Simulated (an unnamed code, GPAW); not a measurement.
## Mg/Hf(0001): converging a work function

Aim: the settings at which the work function of Mg/Hf(0001) stops moving.

Program: GPAW 26.7.0 and the unnamed code. Level of theory: unnamed-code plane waves; slab in vacuum with a dipole correction, relaxation, in the first sound run; inputs show where later runs differ. Results are calculated unless marked as measured.

## (1) Set-up

The cell holds 5 atoms: 4 Hf and 1 Mg. Its edges and angles: a = 3.200 Å, b = 3.200 Å, c = 28.500 Å, α = 90.0°, β = 90.0°, γ = 60.0°. Vacuum lies along c.

## (2) Relaxation

Forces are removed first; all later runs use this geometry. The lowest 2 atoms are held at bulk positions and keep their forces.

File input.yaml:

```yaml
crystal:
  lattice:
    - [3.2, 0.0, 0.0]
    - [1.6, 2.7712812921, 0.0]
    - [0.0, 0.0, 28.5003376903]
  atoms:
    - { symbol: Hf, position: [0.6666666667, 0.6666666667, 0.315785732] }
    - { symbol: Hf, position: [0.0, 0.0, 0.4045987148] }
    - { symbol: Hf, position: [0.6666666667, 0.6666666667, 0.4934116975] }
    - { symbol: Hf, position: [0.0, 0.0, 0.5822246803] }
    - { symbol: Mg, position: [0.5, 0.0, 0.684214268] }
kpoints:
  mp_grid: { grid: [11, 11, 1] }
hamiltonian:
  xc: pbe
scf:
  occupations: { method: fermi_dirac, width: 0.1 }
efield:
  axis: 3
  dipole_correction: true
  ramp_width: 0.05
relax:
  f_tol: 0.02
  max_steps: 60
  constraints: [{ sites: [0, 1] }]
output:
  write_potential: true
  write_density: true
  volumetric_format: npy
```

Run with:

```sh
> dft run input.yaml --threads 2 --pin off --max-ram 4096MiB --backend cpu --events-out ev --progress --plain --runs-dir out
```

Numbers of over 12 decimals in the logs are rounded to 6 here.

The program printed:

```text
Engine: dft, x86_64-unknown-linux-gnu
Pseudopotentials: kind: paw
Pseudopotential: Hf, paw, valence charge 26, recommended cutoff 420 eV (normal), Hf.paw
Pseudopotential: Mg, paw, valence charge 10, recommended cutoff 420 eV (normal), Mg.paw
Functional definition: PBE
  parameter kappa = 0.804
  parameter beta = 0.066725
  exchange = pbe_x(kappa = kappa, mu = beta*pi^2/3)
  correlation = pbe_c(beta = beta)
Crystal: 5 atoms, lattice volume = 252.744 Å³
Basis set: ecut = 420 eV, 5003 PW (Γ), exchange–correlation on 48×48×384 points (8 copies of the dense FFT grid, shifted against one another)
Bands: 69, of which v1, the nominal top of the filled ones, is band 57 counted from 1 (56 counted from 0)
Symmetry: 2 space group operations
Space group: Cm (ITA 8), of the structure as read, at distance tolerance 6.3e-5 Å
k-points: 36 of 121 (time reversal used)
Non-local potential: Hf, projectors of the file, l = 0: 3, l = 1: 2, l = 2: 2, l = 3: 3
Non-local potential: Mg, projectors of the file, l = 0: 3, l = 1: 2, l = 2: 1
PAW form: soft (Blöchl's): semilocal exchange-correlation on the pseudo side does not see the compensation charge
PAW one-centre angular grid: Hf, 590 points (default); XC on 64 Gauss nodes
PAW one-centre angular grid: Mg, 110 points (default); XC on 64 Gauss nodes
Initial density: superposition of atomic densities (neutral atoms: chi_scale 0, normalization atom), corrected by the library's trained network
Initial wavefunctions: pseudopotential atomic-orbital guess
Functional: x = pbe(κ = 0.804, μ = 0.219515), c = pbe(β = 0.066725)
SCF iter   1: F=—  HF=-64807.781352 eV  |F-HF|=—  |Δ(HF+E_count)|=         —  Δρ=7.18e-3  dr2=4.60e0  ethr=1.77e-3  p=0.004 e·Å  D=3.04e-3 V/Å  ΔV_dip=-0.09 eV  dr2_dipole=2.09e-1  V_vac-E_F(+/−)=4.38/4.47 eV  ⟨swp⟩=6.8  Hψ=10259  notcnv=0
efield: sawtooth ramp at fractional position 0.9750 (placed from the atoms, in the widest stretch of the axis that holds none; the zero of the levels goes with the place), width 0.0500; the density the first Hamiltonian is built on has a dipole p = 0.004 e·Å; the dipole correction subtracts the counter field D = 3.04e-3 V/Å, which shifts the + side's vacuum level by -0.09 eV against the − side's; the planar-averaged density in the ramp window peaks in size at 2.3e-5 e/Å³
preconditioner: auto → LDOS  [metal: Δε(μ)=0.007 eV  Ē_g=16.870 eV  σ=0.100 eV  W_gap=0.02  n_scr=62 (ndim 8)  ℏωp=23.1 eV  f_vac=0.506  D(μ)=6.65/eV (n_scr^D=18)  β→1.0]
SCF iter   2: F=—  HF=-64807.682668 eV  |F-HF|=—  |Δ(HF+E_count)|=   9.87e-2  Δρ=2.23e-3  dr2=6.63e-2  ethr=1.77e-3  p=0.007 e·Å  D=4.91e-3 V/Å  ΔV_dip=-0.14 eV  dr2_dipole=4.35e-3  V_vac-E_F(+/−)=4.19/4.33 eV  ⟨swp⟩=2.3  Hψ=3181  notcnv=0  defer=14
SCF iter   3: F=—  HF=-64807.680087 eV  |F-HF|=—  |Δ(HF+E_count)|=   2.58e-3  Δρ=1.32e-3  dr2=2.05e-2  ethr=5.81e-5  p=0.012 e·Å  D=8.86e-3 V/Å  ΔV_dip=-0.25 eV  dr2_dipole=4.60e-5  V_vac-E_F(+/−)=4.13/4.38 eV  ⟨swp⟩=2.0  Hψ=4652  notcnv=0  defer=14
SCF iter   4: F=—  HF=-64807.678706 eV  |F-HF|=—  |Δ(HF+E_count)|=   1.38e-3  Δρ=2.68e-4  dr2=1.66e-3  ethr=1.80e-5  p=0.012 e·Å  D=8.74e-3 V/Å  ΔV_dip=-0.25 eV  dr2_dipole=6.16e-5  V_vac-E_F(+/−)=4.12/4.37 eV  ⟨swp⟩=2.1  Hψ=4067  notcnv=0  defer=14
SCF iter   5: F=—  HF=-64807.678707 eV  |F-HF|=—  |Δ(HF+E_count)|=   9.77e-7  Δρ=1.12e-4  dr2=1.15e-4  ethr=1.46e-6  p=0.013 e·Å  D=9.01e-3 V/Å  ΔV_dip=-0.26 eV  dr2_dipole=8.22e-6  V_vac-E_F(+/−)=4.11/4.37 eV  ⟨swp⟩=1.8  Hψ=2619  notcnv=0  defer=14
SCF iter   6: F=—  HF=-64807.678704 eV  |F-HF|=—  |Δ(HF+E_count)|=   3.51e-6  Δρ=4.19e-5  dr2=1.31e-5  ethr=1.01e-7  p=0.013 e·Å  D=9.15e-3 V/Å  ΔV_dip=-0.26 eV  dr2_dipole=5.57e-8  V_vac-E_F(+/−)=4.11/4.37 eV  ⟨swp⟩=2.0  Hψ=4335  notcnv=0  defer=14
SCF iter   7: F=-64807.678706 eV  HF=-64807.678705 eV  |F-HF|=3.18e-7  |Δ(HF+E_count)|=   1.87e-6  Δρ=1.48e-5  dr2=7.13e-7  ethr=8.77e-9  p=0.013 e·Å  D=9.21e-3 V/Å  ΔV_dip=-0.26 eV  dr2_dipole=6.59e-8  V_vac-E_F(+/−)=4.10/4.37 eV  ⟨swp⟩=13.4  Hψ=27318  notcnv=0
SCF 1 converged in 7 iterations: F = -64807.678706 eV  dr2 = 7.13e-7
  greatest PAW one-centre occupation: 1.000 electrons in one spin orbital (limit 2), on the Mg atom at site 4 (counted from 0), in its partial waves of l = 0
relax step   1: F+E_penalty+E_count = -64807.67870579 eV  Δ(F+E_penalty+E_count) = +0.000e0 eV  max|allowed force component| = 6.093e-1 eV/Å  Δτ_max = 0.0000 Å  (7 SCF iters, dr2 threshold 1.00e-5 eV, accepted)
Initial density: handed on by an earlier stage of this run
Initial wavefunctions: those handed on with the density
SCF iter   1: F=—  HF=-64807.853389 eV  |F-HF|=—  |Δ(HF+E_count)|=         —  Δρ=9.39e-3  dr2=5.98e0  ethr=3.10e-3  p=0.013 e·Å  D=9.21e-3 V/Å  ΔV_dip=-0.26 eV  dr2_dipole=1.57e0  V_vac-E_F(+/−)=4.14/4.41 eV  ⟨swp⟩=4.8  Hψ=5638  notcnv=0  defer=8
efield: sawtooth ramp at fractional position 0.9750 (handed on by an earlier solve), width 0.0500; the density the first Hamiltonian is built on has a dipole p = 0.013 e·Å; the dipole correction subtracts the counter field D = 9.21e-3 V/Å, which shifts the + side's vacuum level by -0.26 eV against the − side's; the planar-averaged density in the ramp window peaks in size at 7.5e-7 e/Å³
preconditioner: auto → LDOS  [metal: Δε(μ)=0.007 eV  Ē_g=16.812 eV  σ=0.100 eV  W_gap=0.02  n_scr=62 (ndim 8)  ℏωp=23.1 eV  f_vac=0.512  D(μ)=5.54/eV (n_scr^D=18)  β→1.0]
SCF iter   2: F=—  HF=-64807.722543 eV  |F-HF|=—  |Δ(HF+E_count)|=   1.31e-1  Δρ=4.46e-3  dr2=4.58e-1  ethr=3.10e-3  p=0.015 e·Å  D=1.05e-2 V/Å  ΔV_dip=-0.30 eV  dr2_dipole=3.94e-2  V_vac-E_F(+/−)=4.07/4.37 eV  ⟨swp⟩=2.2  Hψ=3202  notcnv=0  defer=19
SCF iter   3: F=—  HF=-64807.702940 eV  |F-HF|=—  |Δ(HF+E_count)|=   1.96e-2  Δρ=2.17e-3  dr2=3.79e-2  ethr=4.02e-4  p=0.014 e·Å  D=9.89e-3 V/Å  ΔV_dip=-0.28 eV  dr2_dipole=3.03e-4  V_vac-E_F(+/−)=4.09/4.37 eV  ⟨swp⟩=2.6  Hψ=4367  notcnv=0  defer=19
SCF iter   4: F=—  HF=-64807.697387 eV  |F-HF|=—  |Δ(HF+E_count)|=   5.55e-3  Δρ=3.99e-4  dr2=1.68e-3  ethr=3.33e-5  p=0.014 e·Å  D=9.73e-3 V/Å  ΔV_dip=-0.28 eV  dr2_dipole=5.20e-6  V_vac-E_F(+/−)=4.09/4.37 eV  ⟨swp⟩=2.0  Hψ=4573  notcnv=0  defer=19
SCF iter   5: F=—  HF=-64807.697455 eV  |F-HF|=—  |Δ(HF+E_count)|=   6.84e-5  Δρ=1.42e-4  dr2=2.67e-4  ethr=1.48e-6  p=0.013 e·Å  D=9.65e-3 V/Å  ΔV_dip=-0.27 eV  dr2_dipole=2.34e-5  V_vac-E_F(+/−)=4.09/4.37 eV  ⟨swp⟩=2.1  Hψ=3420  notcnv=0  defer=19
[...]
relax step   3: F+E_penalty+E_count = -64807.73634136 eV  Δ(F+E_penalty+E_count) = -3.890e-2 eV  max|allowed force component| = 4.376e-2 eV/Å  Δτ_max = 0.0877 Å  (6 SCF iters, dr2 threshold 3.60e-5 eV, accepted)
[... from here on, the SCF cycles and remarks between the steps are left out ...]
relax step   4: F+E_penalty+E_count = -64807.74202573 eV  Δ(F+E_penalty+E_count) = -5.684e-3 eV  max|allowed force component| = 6.588e-2 eV/Å  Δτ_max = 0.0945 Å  (7 SCF iters, accepted)
relax step   5: F+E_penalty+E_count = -64807.76303808 eV  Δ(F+E_penalty+E_count) = -2.101e-2 eV  max|allowed force component| = 1.042e-1 eV/Å  Δτ_max = 0.1951 Å  (8 SCF iters, accepted)
relax step   6: F+E_penalty+E_count = -64807.78506750 eV  Δ(F+E_penalty+E_count) = -2.203e-2 eV  max|allowed force component| = 7.964e-2 eV/Å  Δτ_max = 0.1949 Å  (6 SCF iters, dr2 threshold 1.09e-5 eV, accepted)
relax step   7: F+E_penalty+E_count = -64807.79606431 eV  Δ(F+E_penalty+E_count) = -1.100e-2 eV  max|allowed force component| = 5.462e-2 eV/Å  Δτ_max = 0.1973 Å  (6 SCF iters, dr2 threshold 3.70e-6 eV, accepted)
relax step   8: F+E_penalty+E_count = -64807.80153616 eV  Δ(F+E_penalty+E_count) = -5.472e-3 eV  max|allowed force component| = 2.395e-2 eV/Å  Δτ_max = 0.1197 Å  (7 SCF iters, dr2 threshold 1.40e-6 eV, accepted)
relax step   9: F+E_penalty+E_count = -64807.80146703 eV  Δ(F+E_penalty+E_count) = +6.913e-5 eV  max|allowed force component| = 5.831e-2 eV/Å  Δτ_max = 0.0552 Å  (9 SCF iters, rejected (line search))
relax step  10: F+E_penalty+E_count = -64807.80153649 eV  Δ(F+E_penalty+E_count) = -3.338e-7 eV  max|allowed force component| = 2.397e-2 eV/Å  Δτ_max = 0.0000 Å  (9 SCF iters, accepted)
relax step  11: F+E_penalty+E_count = -64807.80147169 eV  Δ(F+E_penalty+E_count) = +6.480e-5 eV  max|allowed force component| = 5.822e-2 eV/Å  Δτ_max = 0.0552 Å  (9 SCF iters, rejected (line search))
relax step  12: F+E_penalty+E_count = -64807.80202052 eV  Δ(F+E_penalty+E_count) = -4.840e-4 eV  max|allowed force component| = 5.892e-3 eV/Å  Δτ_max = 0.0266 Å  (8 SCF iters, accepted)
SCF iter   1: F=—  HF=-64807.801885 eV  |F-HF|=—  |Δ(HF+E_count)|=         —  Δρ=7.86e-4  dr2=5.28e-3  ethr=9.59e-4  p=0.013 e·Å  D=9.44e-3 V/Å  ΔV_dip=-0.27 eV  dr2_dipole=2.94e-3  V_vac-E_F(+/−)=4.10/4.37 eV  ⟨swp⟩=3.3  Hψ=4200  notcnv=0  defer=16
efield: sawtooth ramp at fractional position 0.9750 (handed on by an earlier solve), width 0.0500; the density the first Hamiltonian is built on has a dipole p = 0.013 e·Å; the dipole correction subtracts the counter field D = 9.44e-3 V/Å, which shifts the + side's vacuum level by -0.27 eV against the − side's; the planar-averaged density in the ramp window peaks in size at 3.0e-7 e/Å³
preconditioner: auto → LDOS  [metal: Δε(μ)=0.023 eV  Ē_g=16.816 eV  σ=0.100 eV  W_gap=0.06  n_scr=62 (ndim 8)  ℏωp=23.1 eV  f_vac=0.514  D(μ)=6.36/eV (n_scr^D=18)  β→1.0]
SCF iter   2: F=—  HF=-64807.802402 eV  |F-HF|=—  |Δ(HF+E_count)|=   5.18e-4  Δρ=4.99e-4  dr2=5.90e-3  ethr=4.63e-6  p=0.014 e·Å  D=9.76e-3 V/Å  ΔV_dip=-0.28 eV  dr2_dipole=3.66e-3  V_vac-E_F(+/−)=4.10/4.37 eV  ⟨swp⟩=2.1  Hψ=4594  notcnv=0  defer=16
SCF iter   3: F=—  HF=-64807.802219 eV  |F-HF|=—  |Δ(HF+E_count)|=   1.84e-4  Δρ=1.07e-4  dr2=8.90e-4  ethr=4.63e-6  p=0.013 e·Å  D=9.52e-3 V/Å  ΔV_dip=-0.27 eV  dr2_dipole=5.92e-4  V_vac-E_F(+/−)=4.10/4.37 eV  ⟨swp⟩=1.2  Hψ=2486  notcnv=0  defer=16
SCF iter   4: F=—  HF=-64807.802222 eV  |F-HF|=—  |Δ(HF+E_count)|=   3.22e-6  Δρ=1.25e-4  dr2=1.09e-4  ethr=7.80e-7  p=0.013 e·Å  D=9.40e-3 V/Å  ΔV_dip=-0.27 eV  dr2_dipole=4.72e-5  V_vac-E_F(+/−)=4.10/4.37 eV  ⟨swp⟩=1.1  Hψ=2471  notcnv=0  defer=16
SCF iter   5: F=—  HF=-64807.802212 eV  |F-HF|=—  |Δ(HF+E_count)|=   1.03e-5  Δρ=1.33e-5  dr2=2.90e-6  ethr=9.53e-8  p=0.013 e·Å  D=9.36e-3 V/Å  ΔV_dip=-0.27 eV  dr2_dipole=4.10e-7  V_vac-E_F(+/−)=4.10/4.37 eV  ⟨swp⟩=2.0  Hψ=4149  notcnv=0  defer=16
SCF iter   6: F=—  HF=-64807.802226 eV  |F-HF|=—  |Δ(HF+E_count)|=   1.44e-5  Δρ=1.11e-5  dr2=1.32e-6  ethr=2.55e-9  p=0.013 e·Å  D=9.37e-3 V/Å  ΔV_dip=-0.27 eV  dr2_dipole=1.09e-7  V_vac-E_F(+/−)=4.10/4.37 eV  ⟨swp⟩=2.0  Hψ=4474  notcnv=0  defer=16
SCF iter   7: F=—  HF=-64807.802226 eV  |F-HF|=—  |Δ(HF+E_count)|=   2.87e-7  Δρ=2.37e-6  dr2=1.28e-7  ethr=1.16e-9  p=0.013 e·Å  D=9.37e-3 V/Å  ΔV_dip=-0.27 eV  dr2_dipole=4.24e-8  V_vac-E_F(+/−)=4.10/4.37 eV  ⟨swp⟩=2.0  Hψ=4094  notcnv=0  defer=16
SCF iter   8: F=-64807.802226 eV  HF=-64807.802226 eV  |F-HF|=4.12e-9  |Δ(HF+E_count)|=   1.01e-8  Δρ=8.82e-7  dr2=7.99e-9  ethr=8.77e-11  p=0.013 e·Å  D=9.37e-3 V/Å  ΔV_dip=-0.27 eV  dr2_dipole=2.40e-9  V_vac-E_F(+/−)=4.10/4.37 eV  ⟨swp⟩=10.6  Hψ=19785  notcnv=0
SCF 13 converged in 8 iterations: F = -64807.802226 eV  dr2 = 7.99e-9
relax step  13: F+E_penalty+E_count = -64807.80222587 eV  Δ(F+E_penalty+E_count) = -2.054e-4 eV  max|allowed force component| = 2.900e-3 eV/Å  Δτ_max = 0.0381 Å  (8 SCF iters, accepted)
NSCF: frozen V_eff on 36 k-points
the band table was solved once a step of the walk had ended and its energy, with any forces and stress, was formed, with the checks that follow a solve (10958 applications of the Hamiltonian). They found nothing against the state; the energy, forces and stress were not computed again (output.eigenvalues in the input reference)
SCF converged after 8 iterations
Free energy (F): -64807.802226 eV
Harris-Foulkes:  -64807.802226 eV  (|F-HF|=4.12e-9)
Internal energy: -64807.595554 eV  (E = F + TS)
E sigma→0 (E₀):  -64807.698890 eV
Entropy (-TS):   -0.206672 eV (-41.334 meV/atom)
Fermi energy:    5.265959 eV
Dipole field:    D = 0.009315 V/Å  (p = 0.013011 e·Å, saw-weighted, corrected)
Work function:   Φ+ = 4.1044 eV   Φ− = 4.3699 eV
Levels:          The Fermi level and band energies are counted from a zero that moves with the ramp; work functions are not
--- Per-component energies (eV) ---
  E_band       = -1736.452053
  E_kinetic    = 1766.848243
  E_local      = -250435.871467  (includes V_loc(G=0)·N_el)
  E_nonlocal   = -4882.108271
  E_hartree    = 123625.094199
  E_xc         = -1226.033060
  E_vxc        = -1097.582610  (∫ρ·V_xc dr)
  E_paw        = -28002.863301  (= ΣΔE_a)
  E_vpaw       = 5661.129771  (= ΣTr[D̂ρ^β])
  E_aug_tail   = -0.000008  (compensation charges beyond the density's cutoff)
  E_efield     = 0.000061  (sawtooth field / dipole correction)
  E_vefield    = 0.919268  (∫n·V_field dr)
  E_ewald      = 94347.338051
  E_smearing   = -0.206672  (= −TS)
  E_closure    = 0.000000  (closes the sum)
  Σ components = -64807.802226   (vs F -64807.802226, Δ=0.00e0)
--- Forces (eV/Å), atoms counted from 1 ---
  atom   1  Hf     0.00000000    -0.00003996     0.65641070
  atom   2  Hf    -0.00000000    -0.00014664    -0.65690328
  atom   3  Hf    -0.00000000     0.00090947     0.00290044
  atom   4  Hf    -0.00000000    -0.00036010    -0.00153739
  atom   5  Mg    -0.00000000    -0.00036539    -0.00084569
  max |Σ_I F_I| component: 2.48e-5 eV/Å
--- Band table (eV; the first three rows and the last of 36) ---
  k-point 0: bands = [... 53 lower, 4.8767, 5.1838, 5.6095, 5.9389, 6.4403, 6.4403, 6.4715, 6.4717, ... 8 higher]
  k-point 1: bands = [... 53 lower, 4.8971, 5.1086, 5.4127, 5.8440, 6.0774, 6.1998, 6.5077, 6.6242, ... 8 higher]
  k-point 2: bands = [... 53 lower, 4.6465, 4.8621, 5.0731, 5.4138, 5.6103, 5.8743, 6.2810, 6.4768, ... 8 higher]
  k-point 35: bands = [... 53 lower, 4.1567, 4.2568, 4.6719, 4.9284, 5.3262, 5.3572, 5.6063, 5.9593, ... 8 higher]
--- Relaxed structure (13 steps of the walk, 11 accepted, 0 SCFs on fresh bases) ---
  F+E_penalty+E_count = -64807.80222587 eV   max|allowed force component| = 2.900e-3 eV/Å
  atoms:
    - { symbol: Hf, position: [0.66666666665, 0.666667, 0.315786] }
    - { symbol: Hf, position: [-2.2204460493795604e-17, 0.0, 0.404599] }
    - { symbol: Hf, position: [0.666725, 0.666549, 0.496508] }
    - { symbol: Hf, position: [-3.3663953972079574e-5, 6.732790794411498e-5, 0.582348] }
    - { symbol: Mg, position: [0.333174, 0.333651, 0.675757] }
```

Wall time 3.1 min (2 threads of AMD EPYC 9R14 (Zen 4), shared host); peak memory 0.88 GiB; 6.1 min of CPU time.

Step by step:

```
step  energy less that of the first step (eV)  largest force component (eV/Å)
   1                                   0.0000                          0.6093
   2                                  -0.0187                          0.7593
   3                                  -0.0576                          0.0438
   4                                  -0.0633                          0.0659
   5                                  -0.0843                          0.1042
   6                                  -0.1064                          0.0796
   7                                  -0.1174                          0.0546
   8                                  -0.1228                          0.0239
   9                                  -0.1228                          0.0583
  10                                  -0.1228                          0.0240
  11                                  -0.1228                          0.0582
  12                                  -0.1233                          0.0059
  13                                  -0.1235                          0.0029
```

Relaxation steps 9, 11 were tried and not accepted.

Forces are held to the 2 operations that the run works with; a distortion that breaks them can't arise in this run.

The atoms that moved most (Å):

```
atom     dx     dy      dz  length
 Mg5  0.000  0.925  -0.241   0.956
 Hf3  0.000  0.000   0.088   0.088
```

Final coordinates:

```
Hf Mg
1.0
     3.20000    0.00000    0.00000
     1.60000    2.77128    0.00000
     0.00000    0.00000   28.50034
Hf Mg
4 1
Cartesian
  3.2000 1.8475 9.0000
  0.0000 0.0000 11.5312
  3.2000 1.8472 14.1506
  0.0000 0.0002 16.5971
  1.6000 0.9246 19.2593
```

This step gave:

```yaml
free_energy: -64807.8022 eV
smearing_term_ts: 0.2067 eV
symmetry_operations: 2
upper_work_function: 4.104 eV
lower_work_function: 4.370 eV
dipole_along_the_normal: 0.01301 e·Å
dipole_field: 0.009315 V/Å
vacuum_level_above: 9.370 eV
vacuum_level_below: 9.636 eV
```

The electrostatic potential energy of an electron (with the applied field's), less the Fermi level, planar mean oscillates, so the rows of the table below give means over windows of 2.67 Å about each position, cut where the curve ends. Its maxima inside the range that stand out by 2 % of the span (Å: eV): 10.2: -0.420, 12.9: -0.216, 15.4: -1.09, 18.1: 0.898. Its minima: 8.9: -13.7, 11.6: -13.6, 14.1: -13.5, 16.6: -13.5, 19.3: -11.6.

The electrostatic potential energy of an electron (with the applied field's), less the Fermi level, planar mean by z; means over each step:

```
z (Å)  electrostatic potential energy of an electron (with the applied field's), less the Fermi level, planar mean (eV)
 1.33                                                                                                              4.35
 4.00                                                                                                              4.37
 6.67                                                                                                              3.20
 9.34                                                                                                             -7.20
12.02                                                                                                             -6.96
14.68                                                                                                             -7.48
17.36                                                                                                             -6.04
20.02                                                                                                             -2.79
22.70                                                                                                              4.03
25.37                                                                                                              4.10
28.04                                                                                                              4.12
```

The valence density, planar mean oscillates, so the rows of the table below give means over windows of 2.52 Å about each position, cut where the curve ends. Its maxima inside the range that stand out by 2 % of the span (Å: e/Å³): 9.1: 3.04, 11.6: 3.05, 14.1: 3.05, 16.6: 3.07, 19.3: 1.50. Its minima: 10.2: 0.193, 12.9: 0.176, 15.4: 0.209, 18.3: 0.112.

The valence density, planar mean by z; means over each step:

```
z (Å)  valence density, planar mean (e/Å³)
 3.78                               5.0e-5
 6.30                               0.0116
 8.82                                 1.14
11.34                                 1.16
13.86                                 1.16
16.38                                 1.16
18.90                                0.453
21.42                               0.0171
23.94                               1.2e-4
```

The relaxation lowered the energy of the cell by 0.124 eV.

(Continued in part 2 of 3.)

[Logs are printed without paths, hosts, clocks, repeated set-up lines and the standing remarks that a program may print on its own settings, such as how far it seeks lower states.]

[Hosts, paths, dates, database ids (printed as entryN), source tags and the programs' standing remarks are cut or masked in the printed files.]
